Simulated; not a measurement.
# Au(100) / 3.5 Å vacuum / V(100): current against voltage

Aim: the current through Au(100) / 3.5 Å vacuum / V(100) against voltage, with the density solved under bias.

Method: plane-wave DFT, LDA, PAW files; density and current solved under bias between two reservoirs (Landauer), atoms on ideal sites; PAW set soft_1.

**1. The structure**

The cell holds 27 atoms: 12 Au and 15 V. Cell: a = 2.884 Å, b = 2.884 Å, c = 63.254 Å, α = 90.0°, β = 90.0°, γ = 90.0°. It derives from Au and V. Regions: left lead, 12 atoms (12 Au); right lead, 15 atoms (15 V). Vacuum lies along c.

**2. Under bias**

The density is solved on a 7×7 mesh with one point along the slab's normal, since vacuum closes the cell; the transmission takes a finer 14×14 mesh, because tunnelling weighs small parts of the zone. The current is taken at 300 K, and the energy step of 0.036 eV resolves that Fermi function; the density is filled with the wider smearing of 0.1 eV, which the coarser mesh needs. The outer part of each lead acts as a reservoir. Both signs of the bias are run because the two electrodes differ.

The input, input.yaml:

```yaml
crystal:
  lattice:
    - [2.8837582304, 0.0, 0.0]
    - [0.0, 2.8837582304, 0.0]
    - [0.0, 0.0, 63.2535202537]
  atoms:
    - { symbol: Au, position: [0.0, 0.0, 0.1106657775] }
    - { symbol: Au, position: [0.5, 0.5, 0.1429031138] }
    - { symbol: Au, position: [0.0, 0.0, 0.17514045] }
    - { symbol: Au, position: [0.5, 0.5, 0.2073777862] }
    - { symbol: Au, position: [0.0, 0.0, 0.2396151224] }
    - { symbol: Au, position: [0.5, 0.5, 0.2718524587] }
    - { symbol: Au, position: [0.0, 0.0, 0.3040897949] }
    - { symbol: Au, position: [0.5, 0.5, 0.3363271311] }
    - { symbol: Au, position: [0.0, 0.0, 0.3685644673] }
    - { symbol: Au, position: [0.5, 0.5, 0.4008018036] }
    - { symbol: Au, position: [0.0, 0.0, 0.4330391398] }
    - { symbol: Au, position: [0.5, 0.5, 0.465276476] }
    - { symbol: V, position: [0.5, 0.5, 0.5206093648] }
    - { symbol: V, position: [0.0, 0.0, 0.5469468546] }
    - { symbol: V, position: [0.5, 0.5, 0.5732843445] }
    - { symbol: V, position: [0.0, 0.0, 0.5996218343] }
    - { symbol: V, position: [0.5, 0.5, 0.6259593241] }
    - { symbol: V, position: [0.0, 0.0, 0.652296814] }
    - { symbol: V, position: [0.5, 0.5, 0.6786343038] }
    - { symbol: V, position: [0.0, 0.0, 0.7049717936] }
    - { symbol: V, position: [0.5, 0.5, 0.7313092835] }
    - { symbol: V, position: [0.0, 0.0, 0.7576467733] }
    - { symbol: V, position: [0.5, 0.5, 0.7839842631] }
    - { symbol: V, position: [0.0, 0.0, 0.810321753] }
    - { symbol: V, position: [0.5, 0.5, 0.8366592428] }
    - { symbol: V, position: [0.0, 0.0, 0.8629967326] }
    - { symbol: V, position: [0.5, 0.5, 0.8893342225] }
kpoints:
  mp_grid: { grid: [7, 7, 1] }
hamiltonian:
  xc: lda
  pseudopotentials: { kind: paw, paw: { folder: soft_1 }, xc_functional: pbe }
scf:
  occupations: { method: fermi_dirac, width: 0.1 }
  max_iter: 80
output:
  current_voltage:
    leads: [[5, 7], [18, 20]]
    bias: [0.5, -0.5, 1.0, -1.0]
    kmesh: [14, 14]
    de: 0.036
    electrode_ends: [11, 12]
  write_potential: true
  write_density: true
  volumetric_format: npy
  elf: true
```

On the command line:

```console
dft run input.yaml --threads 4 --pin off --max-ram 15360MiB --backend cpu --events-out ev --progress --plain --runs-dir out
```

Numbers of over 12 decimals in the logs are rounded to 6 here.

Output:

```text
Engine: dft, aarch64-unknown-linux-gnu
Pseudopotentials: kind: paw
Pseudopotential: Au, paw, valence charge 19, recommended cutoff 420 eV (normal), soft_1/Au.paw
Pseudopotential: V, paw, valence charge 13, recommended cutoff 420 eV (normal), soft_1/V.paw
Functional definition: SPW92
  exchange = slater_x
  correlation = pw_c
Crystal: 27 atoms, lattice volume = 526.020 Å³
Basis set: ecut = 420 eV, 10239 PW (Γ)
Bands: 254, of which v1, the nominal top of the filled ones, is band 212 counted from 1 (211 counted from 0)
Symmetry: 8 space group operations
Space group: P4mm (ITA 99), of the structure as read, at distance tolerance 8.1e-5 Å
k-points: 10 of 49
Non-local potential: Au, projectors of the file, l = 0: 3, l = 1: 2, l = 2: 2, l = 3: 1
Non-local potential: V, projectors of the file, l = 0: 3, l = 1: 2, l = 2: 3, l = 3: 1
PAW form: soft (Blöchl's): semilocal exchange-correlation on the pseudo side does not see the compensation charge
PAW frozen core: Au, regenerated for the run's functional, and the local potential with it (the file was generated under x = pbe(κ = 0.804, μ = 0.219515), c = pbe(β = 0.066725))
PAW frozen core: V, regenerated for the run's functional, and the local potential with it (the file was generated under x = pbe(κ = 0.804, μ = 0.219515), c = pbe(β = 0.066725))
PAW one-centre angular grid: Au, 590 points (default); XC on 64 Gauss nodes
PAW one-centre angular grid: V, 590 points (default); XC on 64 Gauss nodes
Initial density: superposition of atomic densities (neutral atoms: chi_scale 0, normalization atom)
Initial wavefunctions: pseudopotential atomic-orbital guess
Functional: x = slater, c = lda
SCF iter   1: F=—  HF=-197410.189180 eV  |F-HF|=—  |Δ(HF+E_count)|=         —  Δρ=3.71e-1  dr2=1.71e5  ethr=3.10e-3  ⟨swp⟩=6.8  Hψ=9229  notcnv=0
preconditioner: auto → LDOS  [metal: Δε(μ)=0.012 eV  Ē_g=3.598 eV  σ=0.100 eV  W_gap=0.03  n_scr=168 (ndim 8)  ℏωp=23.3 eV  f_vac=0.180  D(μ)=51.32/eV (n_scr^D=604)  β→1.0]
SCF iter   2: F=—  HF=-197347.620624 eV  |F-HF|=—  |Δ(HF+E_count)|=    6.26e1  Δρ=2.16e-1  dr2=1.31e3  ethr=3.10e-3  ⟨swp⟩=4.1  Hψ=7019  notcnv=0  defer=1
SCF iter   3: F=—  HF=-197299.873581 eV  |F-HF|=—  |Δ(HF+E_count)|=    4.77e1  Δρ=5.48e-2  dr2=6.19e2  ethr=3.10e-3  ⟨swp⟩=3.1  Hψ=6721  notcnv=0  defer=3
SCF iter   4: F=—  HF=-197298.672132 eV  |F-HF|=—  |Δ(HF+E_count)|=    1.20e0  Δρ=2.83e-2  dr2=2.78e2  ethr=3.10e-3  ⟨swp⟩=2.6  Hψ=3096  notcnv=0  defer=3
SCF iter   5: F=—  HF=-197298.043459 eV  |F-HF|=—  |Δ(HF+E_count)|=   6.29e-1  Δρ=1.17e-2  dr2=8.75e1  ethr=3.10e-3  ⟨swp⟩=3.4  Hψ=3342  notcnv=0  defer=5
SCF iter   6: F=—  HF=-197297.893826 eV  |F-HF|=—  |Δ(HF+E_count)|=   1.50e-1  Δρ=7.38e-3  dr2=3.90e1  ethr=3.10e-3  ⟨swp⟩=2.0  Hψ=2760  notcnv=0  defer=5
SCF iter   7: F=—  HF=-197297.797781 eV  |F-HF|=—  |Δ(HF+E_count)|=   9.60e-2  Δρ=2.42e-3  dr2=1.37e0  ethr=3.10e-3  ⟨swp⟩=1.3  Hψ=2832  notcnv=0  defer=5
SCF iter   8: F=—  HF=-197297.759001 eV  |F-HF|=—  |Δ(HF+E_count)|=   3.88e-2  Δρ=8.51e-4  dr2=1.74e-1  ethr=3.24e-4  ⟨swp⟩=2.7  Hψ=4169  notcnv=0  defer=4
SCF iter   9: F=—  HF=-197297.757603 eV  |F-HF|=—  |Δ(HF+E_count)|=   1.40e-3  Δρ=3.36e-4  dr2=7.08e-2  ethr=4.10e-5  ⟨swp⟩=2.0  Hψ=2810  notcnv=0  defer=4
SCF iter  10: F=—  HF=-197297.757406 eV  |F-HF|=—  |Δ(HF+E_count)|=   1.98e-4  Δρ=7.66e-5  dr2=2.32e-4  ethr=1.67e-5  ⟨swp⟩=1.9  Hψ=3156  notcnv=0  defer=4
SCF iter  11: F=—  HF=-197297.757276 eV  |F-HF|=—  |Δ(HF+E_count)|=   1.29e-4  Δρ=2.65e-5  dr2=2.63e-5  ethr=5.49e-8  ⟨swp⟩=2.9  Hψ=4045  notcnv=0  defer=4
SCF iter  12: F=—  HF=-197297.757225 eV  |F-HF|=—  |Δ(HF+E_count)|=   5.12e-5  Δρ=9.21e-6  dr2=3.60e-6  ethr=6.21e-9  ⟨swp⟩=1.9  Hψ=3502  notcnv=0  defer=4
SCF iter  13: F=—  HF=-197297.757225 eV  |F-HF|=—  |Δ(HF+E_count)|=   1.47e-7  Δρ=3.56e-6  dr2=4.58e-7  ethr=8.51e-10  ⟨swp⟩=2.0  Hψ=3191  notcnv=0  defer=4
SCF iter  14: F=-197297.757225 eV  HF=-197297.757225 eV  |F-HF|=2.67e-8  |Δ(HF+E_count)|=   1.51e-9  Δρ=1.01e-6  dr2=3.37e-8  ethr=2.36e-11  ⟨swp⟩=7.7  Hψ=7502  notcnv=0
SCF 1 converged in 14 iterations: F = -197297.757225 eV  dr2 = 3.37e-8
[...]
bias +0 V, iteration  1: dr2 3.70e-1 eV, mean Fermi level 13.0597 eV
bias +0 V, iteration  2: dr2 7.74e-3 eV, mean Fermi level 13.0606 eV
bias +0 V, iteration  3: dr2 1.50e-3 eV, mean Fermi level 13.0642 eV
bias +0 V, iteration  4: dr2 6.25e-5 eV, mean Fermi level 13.0648 eV
bias +0 V, iteration  5: dr2 1.72e-5 eV, mean Fermi level 13.0652 eV
bias +0 V, iteration  6: dr2 2.11e-6 eV, mean Fermi level 13.0654 eV
bias +0 V, iteration  7: dr2 6.88e-8 eV, mean Fermi level 13.0654 eV
bias +0.5 V, iteration  1: dr2 1.24e2 eV, mean Fermi level 13.2414 eV
bias +0.5 V, iteration  2: dr2 2.27e1 eV, mean Fermi level 13.1453 eV
bias +0.5 V, iteration  3: dr2 1.83e-1 eV, mean Fermi level 13.0836 eV
bias +0.5 V, iteration  4: dr2 6.42e-3 eV, mean Fermi level 13.0753 eV
bias +0.5 V, iteration  5: dr2 6.80e-4 eV, mean Fermi level 13.0738 eV
bias +0.5 V, iteration  6: dr2 2.93e-5 eV, mean Fermi level 13.0740 eV
bias +0.5 V, iteration  7: dr2 1.12e-6 eV, mean Fermi level 13.0740 eV
[...]
bias -1 V, iteration  6: dr2 1.54e-4 eV, mean Fermi level 13.0499 eV
bias -1 V, iteration  7: dr2 3.99e-5 eV, mean Fermi level 13.0498 eV
bias -1 V, iteration  8: dr2 1.88e-6 eV, mean Fermi level 13.0499 eV
bias -1 V, iteration  9: dr2 2.95e-7 eV, mean Fermi level 13.0499 eV
bias -1 V, iteration 10: dr2 1.96e-8 eV, mean Fermi level 13.0499 eV
transmission: 112 of 1116 steps passed
transmission: 228 of 1116 steps passed
[...]
transmission: 1116 of 1116 steps passed
WARN: The output density's exchange-correlation potential varies sharply where the density is thin. Do not read a vacuum level from v_tot or v_xc, or from such a field of the output density. On a cell that repeats whose density bears no net charge and no dipole along the vacuum's axis use v_es (v_loc + v_h of the components); under efield.dipole_correction with no amplitude use v_es + v_field, which holds any externa [...]
SCF converged after 14 iterations
Free energy (F): -197297.757225 eV
Harris-Foulkes:  -197297.757225 eV  (|F-HF|=2.67e-8)
Internal energy: -197296.825137 eV  (E = F + TS)
E sigma→0 (E₀):  -197297.291181 eV
Entropy (-TS):   -0.932088 eV (-34.522 meV/atom)
Fermi energy:    13.053733 eV
--- Per-component energies (eV) ---
  E_band       = -7011.201006
  E_kinetic    = 11350.042887
  E_local      = -757974.989483  (includes V_loc(G=0)·N_el)
  E_nonlocal   = 2552.537029
  E_hartree    = 375182.801674
  E_xc         = -4272.411296
  E_vxc        = -5300.164747  (∫ρ·V_xc dr)
  E_paw        = -129478.085506  (= ΣΔE_a)
  E_vpaw       = -8004.341155  (= ΣTr[D̂ρ^β])
  E_aug_tail   = 0.032388  (compensation charges beyond the density's cutoff)
  E_ewald      = 305331.781965
  E_core_change = 11.465204  (= ΣΔE_core)
  E_smearing   = -0.932088  (= −TS)
  E_closure    = 0.000000  (closes the sum)
  Σ components = -197297.757225   (vs F -197297.757225, Δ=0.00e0)
--- Band table (eV; the first three rows and the last of 10) ---
  k-point 0: bands = [... 208 lower, 13.1552, 13.2158, 13.2158, 13.2921, 13.3170, 13.3170, 13.3468, 13.4587, ... 38 higher]
  k-point 1: bands = [... 208 lower, 13.1606, 13.1677, 13.2013, 13.2166, 13.2236, 13.2745, 13.2846, 13.4198, ... 38 higher]
  k-point 2: bands = [... 208 lower, 12.8467, 12.8648, 12.8999, 12.9628, 12.9828, 13.1589, 13.1858, 13.4119, ... 38 higher]
  k-point 9: bands = [... 208 lower, 13.5859, 13.9031, 13.9582, 14.2153, 14.2850, 14.4749, 14.5331, 14.5941, ... 38 higher]
--- Current–voltage curve ---
  leads      : [5, 7] from 7.00 to 29.43 and [18, 20] from 32.93 to 56.25 Å, reservoirs outside 21.27 and 41.41
  electrodes : end at 29.43 and 32.93 Å
  density    : 331 bands, filled at a thermal energy of 1.000e-1 eV; current at 300 K
  bias (V)   current (A)   every other point   every other energy   edges, levels   drop (V)   electrons moved   misfit (meV)   iterations
        +0      0.0000e0            0.0000e0             0.0000e0        0.0000e0     +0.000            0.00e0          149.4   7
      +0.5     8.7850e-6           8.6894e-6            8.7992e-6       6.5813e-9     +0.426           6.14e-3          142.0   9
      -0.5    -8.8614e-6          -9.6097e-6           -8.8450e-6       5.8686e-7     -0.414          -5.63e-3          142.9   8
        +1     1.4599e-5           1.2714e-5            1.4605e-5       2.6007e-8     +0.866           6.61e-3          129.4   10
        -1    -1.4526e-5          -1.4780e-5           -1.4478e-5       1.1645e-6     -0.825          -1.06e-2          131.9   10
  At 0 V the conductance is 2.0023e-5 S, 2.4077e14 S/m².
```

Elapsed: 23 min, on 4 threads of Arm Neoverse V1, shared host; peak memory 4.4 GiB; 85 min of CPU time.

This run has no spin polarisation, although V can carry a moment.

This step gave:

```
free energy                               : -197297.7572 eV
energy at zero smearing                   : -197297.2912 eV
Fermi energy                              : 13.05 eV
conductance at 0 V                        : 2.41e14 S/m²
conductance at 0 V per cell               : 0.2584 G₀
current at 0.5 V                          : 8.78e-6 A
voltage drop at 0.5 V                     : 0.4261 V
current at -0.5 V                         : -8.86e-6 A
voltage drop at -0.5 V                    : -0.4137 V
current at 1 V                            : 1.46e-5 A
voltage drop at 1 V                       : 0.8665 V
current at -1 V                           : -1.45e-5 A
voltage drop at -1 V                      : -0.8254 V
cell area                                 : 8.316 Å²
I/V at the lowest positive bias, per cell : 0.2268 G₀
```

Cell area 8.316 Å². Table of current through one cell, I by bias:

| bias (V) | current through one cell, I (μA) |
| --- | --- |
| -1.000 | -14.5 |
| -0.500 | -8.86 |
| 0.000 | 0 |
| 0.500 | 8.78 |
| 1.000 | 14.6 |

Curves for up to five of the biases; the window between the two Fermi levels is ±V/2. Table of transmission per spin, zone mean by energy, zero at the mean Fermi level; read off at these points:

| energy (eV) | 0 V | 0.5 V | -0.5 V | 1 V | -1 V |
| --- | --- | --- | --- | --- | --- |
| -0.792 | - | - | - | 0.165 | 0.0984 |
| -0.720 | - | - | - | 0.183 | 0.119 |
| -0.648 | - | - | - | 0.256 | 0.0878 |
| -0.540 | - | 0.211 | 0.117 | 0.258 | 0.156 |
| -0.468 | - | 0.259 | 0.144 | 0.271 | 0.0909 |
| -0.396 | - | 0.290 | 0.167 | 0.272 | 0.117 |
| -0.324 | - | 0.251 | 0.221 | 0.265 | 0.128 |
| -0.252 | 0.249 | 0.272 | 0.180 | 0.286 | 0.170 |
| -0.216 | 0.279 | 0.270 | 0.176 | 0.272 | 0.151 |
| -0.144 | 0.258 | 0.274 | 0.183 | 0.225 | 0.166 |
| -0.072 | 0.256 | 0.268 | 0.217 | 0.206 | 0.188 |
| -0.036 | 0.262 | 0.255 | 0.234 | 0.181 | 0.185 |
| 0.000 | 0.259 | 0.245 | 0.233 | 0.158 | 0.164 |
| 0.072 | 0.261 | 0.167 | 0.237 | 0.151 | 0.182 |
| 0.144 | 0.245 | 0.173 | 0.239 | 0.113 | 0.209 |
| 0.252 | 0.199 | 0.193 | 0.257 | 0.123 | 0.246 |
| 0.324 | - | 0.156 | 0.227 | 0.114 | 0.245 |
| 0.396 | - | 0.158 | 0.226 | 0.125 | 0.280 |
| 0.468 | - | 0.158 | 0.213 | 0.132 | 0.250 |
| 0.540 | - | 0.122 | 0.191 | 0.122 | 0.238 |
| 0.648 | - | - | - | 0.147 | 0.216 |
| 0.720 | - | - | - | 0.162 | 0.198 |
| 0.792 | - | - | - | 0.191 | 0.177 |

The open channels of the leads at 0 V, zone mean by energy, zero at the Fermi level:

| energy (eV) | channels left | channels right |
| --- | --- | --- |
| -0.288 | 0.903 | 1.77 |
| -0.252 | 0.862 | 1.81 |
| -0.216 | 0.862 | 1.89 |
| -0.180 | 0.883 | 2.04 |
| -0.144 | 0.903 | 2.10 |
| -0.108 | 0.903 | 1.87 |
| -0.072 | 0.903 | 1.97 |
| -0.036 | 0.903 | 1.99 |
| 0.000 | 0.944 | 1.97 |
| 0.036 | 0.944 | 1.89 |
| 0.072 | 0.944 | 1.79 |
| 0.108 | 0.944 | 1.76 |
| 0.144 | 0.944 | 1.84 |
| 0.180 | 0.944 | 1.72 |
| 0.216 | 0.985 | 1.70 |
| 0.252 | 0.944 | 1.54 |
| 0.288 | 0.985 | 1.49 |

The Hartree potential energy less that at 0 V, planar mean by z:

| z (Å) | 0.5 V (eV) | -0.5 V (eV) | 1 V (eV) | -1 V (eV) |
| --- | --- | --- | --- | --- |
| 2.5 | 0.105 | -0.114 | 0.204 | -0.224 |
| 5.0 | 0.219 | -0.227 | 0.432 | -0.450 |
| 7.5 | 0.250 | -0.254 | 0.494 | -0.507 |
| 10.0 | 0.246 | -0.250 | 0.485 | -0.501 |
| 12.5 | 0.234 | -0.238 | 0.463 | -0.483 |
| 15.0 | 0.219 | -0.221 | 0.436 | -0.453 |
| 17.5 | 0.212 | -0.207 | 0.421 | -0.426 |
| 20.0 | 0.210 | -0.204 | 0.419 | -0.409 |
| 22.5 | 0.205 | -0.195 | 0.412 | -0.382 |
| 25.0 | 0.206 | -0.195 | 0.404 | -0.375 |
| 27.5 | 0.196 | -0.196 | 0.390 | -0.389 |
| 30.0 | 0.192 | -0.188 | 0.380 | -0.382 |
| 32.5 | -0.0744 | 0.127 | 0.0111 | 0.240 |
| 35.0 | -0.160 | 0.146 | -0.330 | 0.286 |
| 37.5 | -0.213 | 0.198 | -0.456 | 0.401 |
| 40.0 | -0.213 | 0.214 | -0.432 | 0.433 |
| 42.5 | -0.221 | 0.216 | -0.452 | 0.442 |
| 45.0 | -0.225 | 0.222 | -0.463 | 0.450 |
| 47.5 | -0.236 | 0.235 | -0.480 | 0.474 |
| 50.0 | -0.240 | 0.240 | -0.483 | 0.482 |
| 52.5 | -0.241 | 0.242 | -0.486 | 0.484 |
| 55.0 | -0.241 | 0.242 | -0.485 | 0.484 |
| 57.5 | -0.245 | 0.246 | -0.494 | 0.492 |
| 60.0 | -0.164 | 0.162 | -0.332 | 0.327 |
| 62.5 | -0.0474 | 0.0423 | -0.100 | 0.0882 |

Valence density in the ca plane at fractional y = 0.500, with atoms of Au and V within 0.2 Å of it. It is the smooth field of the valence electrons, not physical close to the nuclei.

Ten even steps from '0' (0 e/Å³) to '9' (14 e/Å³), each cell a mean:
```
00000000000000000000000000000000000000000000
00000111000000001110000000000000000000000000
00001453100000013541000001342000000342000000
00002796100000016972000002794000001695100000
00002685100000015852000001573000001574000000
00000232000000002320000000121000000121000000
00000000000000000000000000000000000000000000
00000000000000000000000000000000000000000000
```
Columns run along c (16.0 Å, from fractional 0.37 to 0.62 of the cell), rows up along a (2.9 Å). Atoms in or near the plane, at fractional coordinates: Au at (0.40, 0.50), Au at (0.47, 0.50), V at (0.52, 0.50), V at (0.57, 0.50).

ELF in the ca plane at fractional y = 0.500, with atoms of Au and V within 0.2 Å of it. It is the smooth field of the valence electrons, not physical close to the nuclei.

Ten even steps from '0' (0.09) to '9' (0.77), each cell a mean:
```
11111222111111112222110000024553464212554455
11113454211111124443211001332245532232245542
00125676421001246765321004886235413787225522
00135897521001257975431016898225404898315513
00135786521001256875321005887225404888315512
11124565311111235554321002564245522554135531
11112333211111123332210000112454453111354453
11111111111111111221100011136653466434653356
```
Columns run along c (16.0 Å, from fractional 0.37 to 0.62 of the cell), rows up along a (2.9 Å). Atoms in or near the plane, at fractional coordinates: Au at (0.40, 0.50), Au at (0.47, 0.50), V at (0.52, 0.50), V at (0.57, 0.50).

Electrostatic potential energy in the ca plane at fractional y = 0.500, with atoms of Au and V within 0.2 Å of it. With pseudopotentials it is smooth inside the atoms' cores, unlike the true potential.

Values in eV, 5 rows by 16 columns, each cell a mean:
```
 14  12   5  14  14  13   5  15  16   8  10  14  12   7  14  14
 16  -5 -28   9  16  -1 -29   7  13 -19 -11  15  -5 -22  12   7
 16 -12 -33   5  16  -8 -34   2  12 -24 -18  15 -12 -26   9   3
 15   1 -19  12  15   4 -20  11  14 -10  -4  15   1 -13  13  10
 14  14  11  15  14  15  12  16  16  12  13  14  14  12  14  14
```
Columns run along c (16.0 Å, from fractional 0.37 to 0.62 of the cell; values clipped at the 3rd and 97th percentile), rows up along a (2.9 Å). Atoms in or near the plane, at fractional coordinates: Au at (0.40, 0.50), Au at (0.47, 0.50), V at (0.52, 0.50), V at (0.57, 0.50).

The biased cycles converged, and the potential of a lead differs from one period to the next by at most 149 meV, more than the few hundredths of an eV wanted.

By hand: at 1 V the transmission averages 0.189 per spin between −V/2 and V/2, so I ≈ G0 T V = 7.748×10⁻⁵ S × 0.189 × 1 V = 1.5e-5 A, against 1.5e-5 A from the program's sum.

**3. Differences of the sweep**

This step: plane-wave DFT, LDA, PAW files; density and current solved under bias between two reservoirs (Landauer), differences of the sweep; PAW set soft_1.

dI/dV by differences against bias:

| bias (V) | dI/dV by differences (G0 a cell) |
| --- | --- |
| -0.750 | 0.146 |
| -0.250 | 0.229 |
| 0.250 | 0.227 |
| 0.750 | 0.150 |

Rectification, by row:

| \|V\| (V) | I(+V) / \|I(-V)\| |
| --- | --- |
| 0.5 | 0.9914 |
| 1 | 1.005 |

**4. Summary of results**

```yaml
conductance_at_0_v: 2.4e14 S/m²
current_density_at_minus_1_v: -1.75e14 A/m²
current_density_at_minus_0p5_v: -1.07e14 A/m²
current_density_at_0p5_v: 1.06e14 A/m²
current_density_at_1_v: 1.76e14 A/m²
voltage_drop_at_1_v: 0.866 V
```

What this shows: The junction passes 1.8e14 A/m² at 1 V and has a conductance of 2.4e14 S/m² at 0 V. With 0.26 G0 per surface cell the junction lies between tunnelling and contact. 86.6 % of the bias falls between the cuts in the two leads at 1 V, the rest at the reservoirs. From 0.5 to 1 V in size, I/V changes by a factor of 0.83 on the positive branch (sublinear) and 0.82 on the negative one (sublinear). At ±1 V the two directions differ by 0.50 % (16 % on the half mesh), too little to show a rectification. The leads' potential fails to repeat by up to 149 meV, more than the few hundredths of an eV wanted. On every other k-point the current differs by up to 13 % (at 1 V), so the mesh isn't converged. Spin-orbit coupling is left out, which matters for Au. V(100) is compressed by 4.7 % in plane to fit Au(100), at its own atomic volume.

[Logs are printed without paths, hosts, clocks, repeated set-up lines and the standing remarks that a program may print on its own settings, such as how far it seeks lower states.]

[Hosts, paths, dates, database ids (printed as entryN), source tags and the programs' standing remarks are cut or masked in the printed files.]
